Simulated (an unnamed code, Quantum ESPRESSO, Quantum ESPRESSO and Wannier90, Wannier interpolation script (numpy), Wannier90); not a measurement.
# 2H PdS2 monolayer: intrinsic spin Hall effect

Wanted: a Wannier model of 2H PdS2 monolayer with spin–orbit coupling and its spin Hall conductivity.

Main program and level: Quantum ESPRESSO and Wannier90; PBE, plane waves, spinors with spin–orbit coupling; Wannier interpolation.

In doubt: a PseudoDojo file used here is known to give poor structures and forces (steps 4, 5, 6, 7), which bears on pressures, cells, forces and phonons.

## 1. The structure

The cell holds 3 atoms: 1 Pd and 2 S. Cell: a = 3.109 Å, b = 3.109 Å, c = 16.160 Å, α = 90.0°, β = 90.0°, γ = 120.0°. own sheet built from covalent radii, 13 A of vacuum; start for a relaxation. Vacuum lies along c.

 

## 2. Coarse relaxation

The built sheet is only a guess, so atoms and in-plane cell are relaxed first, cheaply: no spin–orbit coupling and a coarse mesh. The height of the cell is held.

The input, input.yaml:

```yaml
crystal:
  lattice:
    - [3.10856, 0.0, 0.0]
    - [-1.55428, 2.692092, 0.0]
    - [0.0, 0.0, 16.16]
  atoms:
    - { symbol: Pd, position: [0.0, 0.0, 0.5] }
    - { symbol: S, position: [0.33333333, 0.66666667, 0.59777989] }
    - { symbol: S, position: [0.33333333, 0.66666667, 0.40222011] }
kpoints:
  mp_grid: { grid: [6, 6, 1] }
scf:
  occupations: { method: fermi_dirac, width: 0.05 }
  max_iter: 100
hamiltonian:
  xc: pbe
relax:
  adjacent_minimum: "off"
  f_tol: 0.05
  max_steps: 40
  cell: { fix: [c, alpha, beta] }
```

Launch:

```bash
$ dft run input.yaml --threads 4 --pin off --max-ram 10240MiB --backend cpu --events-out ev --progress --plain --runs-dir out
```

Numbers of over 12 decimals in the logs are rounded to 6 here.

Output:

```text
Engine: dft, x86_64-unknown-linux-gnu
Pseudopotentials: kind: paw
Pseudopotential: Pd, paw, valence charge 18, recommended cutoff 420 eV (normal), Pd.paw
Pseudopotential: S, paw, valence charge 6, recommended cutoff 420 eV (normal), S.paw
Functional definition: PBE
  parameter kappa = 0.804
  parameter beta = 0.066725
  exchange = pbe_x(kappa = kappa, mu = beta*pi^2/3)
[...]
F+E_penalty+E_count = -8776.77192867 eV   max|allowed force component| = 1.347e-3 eV/Å   (the final SCF, on the basis selected at the relaxed cell)
  cell:  # Å, volume = 213.6816 Å³
    - [3.907487, 0, 0]
    - [-1.953744, 3.383983, 0]
    - [0, 0, 16.16]
  atoms:
    - { symbol: Pd, position: [3.7007434429898743e-17, 3.2895496857430785e-17, 0.500000] }
    - { symbol: S, position: [0.333333, 0.666667, 0.564397] }
    - { symbol: S, position: [0.333333, 0.666667, 0.435603] }
[key lines of the parts left out:]
SCF converged after 6 iterations
Free energy (F): -8776.771929 eV
Fermi energy:    -0.372174 eV
P = ⅓ Tr σ = -0.0035 GPa (-0.035 kbar)
```

Elapsed: 7.5 s, on 4 threads of Intel Xeon Platinum 8488C (Sapphire Rapids), shared host; peak memory 0.51 GiB; 25 s of CPU time.

Step by step:

| step | energy less that of the first step (eV) | largest force component (eV/Å) | pressure (GPa) | volume (Å³) |
| --- | --- | --- | --- | --- |
| 1 | 0.0000 | 0.6225 | 4.35 | 135.24 |
| 2 | -0.2567 | 0.1872 | 0.79 | 148.53 |
| 3 | -0.3728 | 0.2180 | -0.13 | 162.63 |
| 4 | -0.3977 | 0.0960 | -0.12 | 170.47 |
| 5 | -0.4036 | 0.0647 | -0.02 | 174.01 |
| 6 | -0.5014 | 0.4427 | -0.10 | 189.35 |
| 7 | -0.4178 | 2.2549 | 0.83 | 205.28 |
| 8 | -0.5275 | 0.7635 | -1.06 | 196.92 |
| 9 | -0.5592 | 0.0715 | -1.06 | 204.81 |
| 10 | -0.5824 | 0.0334 | 0.01 | 198.70 |
| 11 | -0.5826 | 0.0032 | -0.09 | 199.09 |
| 12* | -0.7618 | 0.0063 | 1.20 | 199.09 |
| 13 | -0.8242 | 0.0154 | 0.52 | 206.86 |
| 14 | -0.8397 | 0.1210 | 0.13 | 213.31 |
| 15 | -0.8399 | 0.0853 | -0.07 | 213.78 |
| 16 | -0.8402 | 0.0016 | 0.01 | 213.68 |
| 17* | -0.8408 | 0.0013 | 0.00 | 213.68 |

Relaxation steps marked * repeat the geometry before them on a plane-wave basis chosen anew for their cell, so energy and pressure can jump there. Relaxation step 7 was tried and not accepted.

The run keeps the 12 symmetry operations that it works with, so distortions that break them were not tested.

| cell as run | before | after | change |
| --- | --- | --- | --- |
| a (Å) | 3.109 | 3.907 | +25.7 % |
| b (Å) | 3.109 | 3.907 | +25.7 % |

The atoms that moved most (Å, along periodic axes as changes of fractional coordinates times the final cell, across vacuum about the mean position):

| atom | dx | dy | dz | length |
| --- | --- | --- | --- | --- |
| S3 | 0.000 | 0.000 | 0.539 | 0.539 |
| S2 | 0.000 | 0.000 | -0.539 | 0.539 |

The relaxed structure:

```xyz
3
Lattice="3.9075 0.0000 0.0000 -1.9537 3.3840 0.0000 0.0000 0.0000 16.1600" Properties=species:S:1:pos:R:3
Pd    0.0000    0.0000    8.0800
S     0.0000    2.2560    9.1207
S     0.0000    2.2560    7.0393
```

## 3. Relaxation

A finer mesh and a tighter force limit carry the relaxation on; a new start also renews the basis for the changed cell.

The input, input.yaml:

```yaml
crystal:
  lattice:
    - [3.9074872616, 0.0, 0.0]
    - [-1.9537436308, 3.3839832335, 0.0]
    - [0.0, 0.0, 16.16]
  atoms:
    - { symbol: Pd, position: [0.0, 0.0, 0.5] }
    - { symbol: S, position: [0.3333333333, 0.6666666667, 0.5643970048] }
    - { symbol: S, position: [0.3333333333, 0.6666666667, 0.4356029952] }
kpoints:
  mp_grid: { grid: [7, 7, 1] }
scf:
  occupations: { method: fermi_dirac, width: 0.05 }
  max_iter: 100
hamiltonian:
  xc: pbe
relax:
  adjacent_minimum: "off"
  f_tol: 0.01
  max_steps: 60
  cell: { fix: [c, alpha, beta] }
```

Output:

```text
[...]
Crystal: 3 atoms, lattice volume = 213.682 Å³
Basis set: ecut = 420 eV, 4207 PW (Γ), exchange–correlation on 54×54×240 points (8 copies of the dense FFT grid, shifted against one another)
Bands: 19, of which v1, the nominal top of the filled ones, is band 15 counted from 1 (14 counted from 0)
Symmetry: 12 space group operations
[...]
k-points: 8 of 49 (time reversal used)
[...]
P = ⅓ Tr σ = -0.0061 GPa (-0.061 kbar)
--- Relaxed structure (1 steps of the walk, 1 accepted, 1 SCFs on fresh bases) ---
[...]
cell:  # Å, volume = 213.6816 Å³
    - [3.907487, 0.0, 0.0]
    - [-1.953744, 3.383983, 0.0]
    - [0.0, 0.0, 16.16]
  atoms:
    - { symbol: Pd, position: [0.0, -2.8783559898885975e-17, 0.500000] }
    - { symbol: S, position: [0.333333, 0.666667, 0.5643970048] }
    - { symbol: S, position: [0.333333, 0.666667, 0.435603] }
[key lines of the parts left out:]
SCF converged after 5 iterations
Free energy (F): -8776.772135 eV
Fermi energy:    -0.382101 eV
```

Run time: 1.2 s. Hardware: 4 threads; peak memory 0.51 GiB.

Little changed from the start: no atom moved by 0.005 Å and no cell edge by 0.1 %.

The relaxations use PAW potentials, the runs below norm-conserving ones.

## 4. Self-consistent run

Without spin–orbit coupling the spin Hall conductivity of a non-magnetic crystal vanishes, so the run uses two-component states. It also sets the energy scale for the windows of the Wannier step.

The input, scf.in:

```
&control
  calculation = 'scf', prefix = 'w', outdir = './tmp', pseudo_dir = './pseudo'
/
&system
  ibrav = 0, nat = 3, ntyp = 2
  ecutwfc = 70
  occupations = 'smearing', smearing = 'fd', degauss = 0.003675
  nbnd = 39
  noncolin = .true., lspinorb = .true.
/
&electrons
  conv_thr = 1e-09, mixing_beta = 0.4, mixing_mode = 'local-TF', electron_maxstep = 100
/
CELL_PARAMETERS angstrom
 3.90748726 0.00000000 0.00000000
 -1.95374363 3.38398323 0.00000000
 0.00000000 0.00000000 16.16000000
ATOMIC_SPECIES
 Pd 1.0 Pd.upf
 S 1.0 S.upf
ATOMIC_POSITIONS crystal
 Pd 0.00000000 -0.00000000 0.50000000
 S 0.33333333 0.66666667 0.56439700
 S 0.33333333 0.66666667 0.43560300
K_POINTS automatic
 8 8 1 0 0 0
```

Launch:

```bash
$ OMP_NUM_THREADS=1 mpirun -n 4 pw.x -nk 4 -in scf.in > scf.out
```

Output:

```text
[excerpt: banner, timings and solver notes left out]
Program PWSCF v.7.5 starts
     bravais-lattice index     =            0
     lattice parameter (alat)  =       7.3841  a.u.
     unit-cell volume          =    1441.9949 (a.u.)^3
     number of atoms/cell      =            3
     number of atomic types    =            2
     number of electrons       =        30.00
     number of Kohn-Sham states=           39
     kinetic-energy cutoff     =      70.0000  Ry
     charge density cutoff     =     280.0000  Ry
     scf convergence threshold =      1.0E-09
     mixing beta               =       0.4000
     number of iterations used =            8  local-TF  mixing
     Exchange-correlation= PBE
                           (   1   4   3   4   0   0   0)
     Non magnetic calculation with spin-orbit
     celldm(1)=   7.384081  celldm(2)=   0.000000  celldm(3)=   0.000000
     celldm(4)=   0.000000  celldm(5)=   0.000000  celldm(6)=   0.000000
     crystal axes: (cart. coord. in units of alat)
               a(1) = (   1.000000   0.000000   0.000000 )
               a(2) = (  -0.500000   0.866025   0.000000 )
               a(3) = (   0.000000   0.000000   4.135650 )
     reciprocal axes: (cart. coord. in units 2 pi/alat)
               b(1) = (  1.000000  0.577350 -0.000000 )
               b(2) = (  0.000000  1.154701  0.000000 )
               b(3) = (  0.000000 -0.000000  0.241800 )
     PseudoPot. # 1 for Pd read from file:
     ./pseudo/Pd.upf
     Pseudo is Norm-conserving + core correction, Zval = 18.0
     Generated using ONCVPSP code by D. R. Hamann
     PseudoPot. # 2 for S  read from file:
     ./pseudo/S.upf
     Pseudo is Norm-conserving + core correction, Zval =  6.0
     Generated using ONCVPSP code by D. R. Hamann
     atomic species   valence    mass     pseudopotential
     Pd               18.00     1.00000     Pd( 1.00)
     S                 6.00     1.00000     S ( 1.00)
     12 Sym. Ops. (no inversion) found
   Cartesian axes
     site n.     atom                  positions (alat units)
         1        Pd     tau(   1) = (   0.0000000   0.0000000   2.0678250  )
         2        S      tau(   2) = (  -0.0000000   0.5773503   2.3341485  )
         3        S      tau(   3) = (  -0.0000000   0.5773503   1.8015016  )
     number of k points=    10  Fermi-Dirac smearing, width (Ry)=  0.0037
                       cart. coord. in units 2pi/alat
        k(    1) = (   0.0000000   0.0000000   0.0000000), wk =   0.0156250
[... cut ...]
   -16.7204 -16.7123 -12.2816 -12.2801  -6.9655  -6.9593  -6.1489  -6.1424
    -5.9349  -5.9313  -4.9677  -4.9126  -4.1770  -4.1271  -3.0397  -3.0208
    -2.6441  -2.4419  -2.0367  -1.7637  -1.7398  -1.6898   0.1267   0.1755
     1.5179   1.5199   3.7557   3.7971   4.4914   4.4925   5.2331
          k = 0.1250 0.5052 0.0000 ( 14283 PWs)   bands (ev):
   -85.0809 -85.0809 -53.9457 -53.9454 -49.5678 -49.5674 -49.4022 -49.4012
   -16.6220 -16.6101 -12.2407 -12.2385  -6.9808  -6.9677  -6.0235  -6.0058
    -5.7294  -5.7250  -5.1618  -5.0985  -4.0755  -4.0157  -3.3722  -3.2514
    -3.1484  -3.0166  -2.4376  -2.1334  -2.0849  -2.0458   0.2777   0.3280
     1.8255   1.8325   4.0151   4.0548   5.1134   5.1218   6.0786
          k = 0.2500 0.4330 0.0000 ( 14278 PWs)   bands (ev):
   -85.0809 -85.0809 -53.9458 -53.9453 -49.5678 -49.5673 -49.4024 -49.4009
   -16.6254 -16.6086 -12.2402 -12.2371  -6.8604  -6.8410  -6.0611  -6.0375
    -5.8139  -5.8057  -5.2977  -5.2305  -3.7875  -3.7415  -3.4828  -3.2621
    -3.1735  -3.1345  -2.3957  -2.2594  -2.2077  -2.0501   0.1884   0.2603
     1.8137   1.8250   5.0241   5.0293   5.0942   5.0966   5.9981
          k = 0.2500 0.5774 0.0000 ( 14256 PWs)   bands (ev):
   -85.0809 -85.0809 -53.9460 -53.9454 -49.5680 -49.5674 -49.4030 -49.4012
   -16.5858 -16.5652 -12.2224 -12.2185  -6.7371  -6.7068  -6.0235  -5.9913
    -5.8475  -5.8338  -5.4288  -5.3587  -3.8424  -3.5404  -3.4915  -3.3639
    -3.2887  -3.2228  -2.6052  -2.5529  -2.5287  -2.1637   0.2137   0.2927
     1.9251   1.9427   5.2617   5.2673   5.4080   5.4320   6.2647
     the Fermi energy is    -0.3608 ev
!    total energy              =    -315.08352045 Ry
     estimated scf accuracy    <          3.4E-10 Ry
     smearing contrib. (-TS)   =      -0.00044712 Ry
     internal energy E=F+TS    =    -315.08307332 Ry
     The total energy is F=E-TS. E is the sum of the following terms:
     one-electron contribution =    -973.97155022 Ry
     hartree contribution      =     488.15668734 Ry
     xc contribution           =     -54.96547404 Ry
     ewald contribution        =     225.69726359 Ry
     convergence has been achieved in  13 iterations
     XML data file, charge density, pseudopotentials, collected wavefunctions
     Called by init_run:
     Called by electrons:
     Called by c_bands:
     Called by *egterg:
     Called by h_psi:
     General routines
     Parallel routines
=------------------------------------------------------------------------------=
   JOB DONE.
=------------------------------------------------------------------------------=
=------------------------------------------------------------------------------=
   JOB DONE.
=------------------------------------------------------------------------------=
```

Hardware: 4 MPI ranks.

Numbers from this step:

* Fermi energy: -0.3608 eV

The run, held to time reversal, converged; its Fermi energy lies at -0.36 eV on this program's zero.

## 5. Reference path

A path that lies mostly off the mesh serves as the test of the interpolation.

The input, bands.in:

```
&control
  calculation = 'bands', prefix = 'w', outdir = './tmp', pseudo_dir = './pseudo', verbosity = 'low'
/
&system
  ibrav = 0, nat = 3, ntyp = 2
  ecutwfc = 70
  occupations = 'smearing', smearing = 'fd', degauss = 0.003675
  nbnd = 39
  noncolin = .true., lspinorb = .true.
/
&electrons
  conv_thr = 1e-09, mixing_beta = 0.4, mixing_mode = 'local-TF', electron_maxstep = 100, diago_full_acc = .true.
/
CELL_PARAMETERS angstrom
 3.90748726 0.00000000 0.00000000
 -1.95374363 3.38398323 0.00000000
 0.00000000 0.00000000 16.16000000
ATOMIC_SPECIES
 Pd 1.0 Pd.upf
 S 1.0 S.upf
ATOMIC_POSITIONS crystal
 Pd 0.00000000 -0.00000000 0.50000000
 S 0.33333333 0.66666667 0.56439700
 S 0.33333333 0.66666667 0.43560300
K_POINTS crystal_b
4
 0.00000000 0.00000000 0.00000000 10
 0.50000000 0.00000000 0.00000000 10
 0.33333333 0.33333333 0.00000000 10
 0.00000000 0.00000000 0.00000000 10
```

Launch:

```bash
$ OMP_NUM_THREADS=1 mpirun -n 4 pw.x -nk 4 -in bands.in > bands.out
```

Output:

```text
[excerpt: banner, timings and solver notes left out]
[banner, memory and clock lines left out]
     bravais-lattice index     =            0
     lattice parameter (alat)  =       7.3841  a.u.
     unit-cell volume          =    1441.9949 (a.u.)^3
     number of atoms/cell      =            3
     number of atomic types    =            2
     number of electrons       =        30.00
     number of Kohn-Sham states=           39
     kinetic-energy cutoff     =      70.0000  Ry
     charge density cutoff     =     280.0000  Ry
     Exchange-correlation= PBE
[...]
0.7395   0.7395   1.3129   1.3155   3.3882   3.3883   3.9634
          k = 0.0000 0.0000 0.0000 ( 14145 PWs)   bands (ev):
   -85.0808 -85.0808 -53.9438 -53.9438 -49.5662 -49.5662 -49.3969 -49.3969
   -17.0041 -17.0041 -12.3967 -12.3967  -6.6245  -6.6245  -6.5521  -6.5521
    -6.4716  -6.4716  -4.4397  -4.4397  -4.2795  -4.2795  -2.3893  -2.3893
    -0.5617  -0.5617  -0.4402  -0.4402  -0.3343  -0.3343  -0.3020  -0.3020
     0.7092   0.7092   1.1209   1.1209   3.3498   3.3498   3.9057
     XML data file, pseudopotentials, collected wavefunctions
```

## 6. States on the Wannier mesh

This interface needs every point of a uniform mesh, without symmetry, and many empty states for the outer window.

The input, nscf.in:

```
&control
  calculation = 'nscf', prefix = 'w', outdir = './tmp', pseudo_dir = './pseudo', verbosity = 'low'
/
&system
  ibrav = 0, nat = 3, ntyp = 2
  ecutwfc = 70
  occupations = 'smearing', smearing = 'fd', degauss = 0.003675
  nbnd = 102
  noncolin = .true., lspinorb = .true.
  nosym = .true., noinv = .true.
/
&electrons
  conv_thr = 1e-09, mixing_beta = 0.4, mixing_mode = 'local-TF', electron_maxstep = 100, diago_full_acc = .true.
/
CELL_PARAMETERS angstrom
 3.90748726 0.00000000 0.00000000
 -1.95374363 3.38398323 0.00000000
 0.00000000 0.00000000 16.16000000
ATOMIC_SPECIES
 Pd 1.0 Pd.upf
 S 1.0 S.upf
ATOMIC_POSITIONS crystal
 Pd 0.00000000 -0.00000000 0.50000000
 S 0.33333333 0.66666667 0.56439700
 S 0.33333333 0.66666667 0.43560300
K_POINTS crystal
16
 0.0000000000 0.0000000000 0.0000000000 0.06250000
 0.0000000000 0.2500000000 0.0000000000 0.06250000
 0.0000000000 0.5000000000 0.0000000000 0.06250000
 ... (the rest of the uniform mesh)
```

Launch:

```bash
$ OMP_NUM_THREADS=1 mpirun -n 4 pw.x -nk 4 -in nscf.in > nscf.out
```

Output:

```text
[excerpt: banner, timings and solver notes left out]
[banner, memory and clock lines left out]
     bravais-lattice index     =            0
     lattice parameter (alat)  =       7.3841  a.u.
     unit-cell volume          =    1441.9949 (a.u.)^3
     number of atoms/cell      =            3
     number of atomic types    =            2
     number of electrons       =        30.00
     number of Kohn-Sham states=          102
     kinetic-energy cutoff     =      70.0000  Ry
     charge density cutoff     =     280.0000  Ry
[...]
10.6292  10.6720  10.9408  10.9456  11.4082  11.4122  11.5573  11.5873
    11.6666  11.6681  11.9172  11.9633  12.9044  12.9046  13.6275  13.6496
    14.0706  14.0720  14.4900  14.4912  14.7231  14.7234  15.1670  15.1726
    15.2707  15.2767  16.0097  16.0569  16.2023  16.2511  16.4340  16.4377
    17.2522  17.2600  17.4750  17.4757  17.5955  17.5958
     the Fermi energy is    -0.3110 ev
     (compare with:    -0.3608 eV, computed in scf)
     XML data file, pseudopotentials, collected wavefunctions
```

## 7. Overlaps, projections and spin matrices

Overlaps between neighbouring points give spreads and the position operator; the spin matrices serve the spin current.

The input, pw2wan.in:

```
&inputpp
  outdir = './tmp', prefix = 'w', seedname = 'w'
  write_mmn = .true., write_amn = .true., write_spn = .true., spn_formatted = .true.
/
```

Launch:

```bash
$ OMP_NUM_THREADS=1 mpirun -n 4 pw2wannier90.x -in pw2wan.in > pw2wannier90.out
```

Output:

```text
[excerpt: banner, timings and solver notes left out]
[banner, memory and clock lines left out]
     Reading nscf_save data
     ./tmp/w.save/
     IMPORTANT: XC functional enforced from input :
     Exchange-correlation= PBE
                           (   1   4   3   4   0   0   0)
     Any further DFT definition will be discarded
     Please, verify this is what you really want
     Reading collected, re-writing distributed wavefunctions
      Spin CASE ( non-collinear )
  Wannier mode is: standalone
  -----------------
  *** Reading nnkp
  -----------------
[...]
0.000000    0.000000    2.067825  2  1  1    1.000000
[... cut ...]
  *** Compute  A projections
  Number of local k points =       16
  AMN calculated
  ---------------
  *** Compute  M
  ---------------
  Number of local k points =       16
  MMN calculated
  ------------------
  *** Compute  Spin
  ------------------
  Number of local k points =       16
  SPIN calculated
  *** Orbital terms are not computed
  *** SHC terms are not computed
  ----------------
  *** Write bands
  ----------------
  *** Plot info is not printed
  *** Parity info is not printed
  ------------
  *** Stop pp
  ------------
     Internal routines:
     Internal routines:
```

[end of part 1 of 2]

[Logs and program files are shortened in this print: banners, set-up blocks, solver, clock and traceback lines can be left out without a mark of their own.]

[Logs are printed without paths, hosts, clocks, repeated set-up lines and the standing remarks that a program may print on its own settings, such as how far it seeks lower states.]

[Hosts, paths, dates, database ids (printed as entryN), source tags and the programs' standing remarks are cut or masked in the printed files.]

[Where a cell is said to come from a database of computed structures, the database is the Materials Project.]

[Lattice constants of own cells that a recipe calls measured were typed without a cited source.]
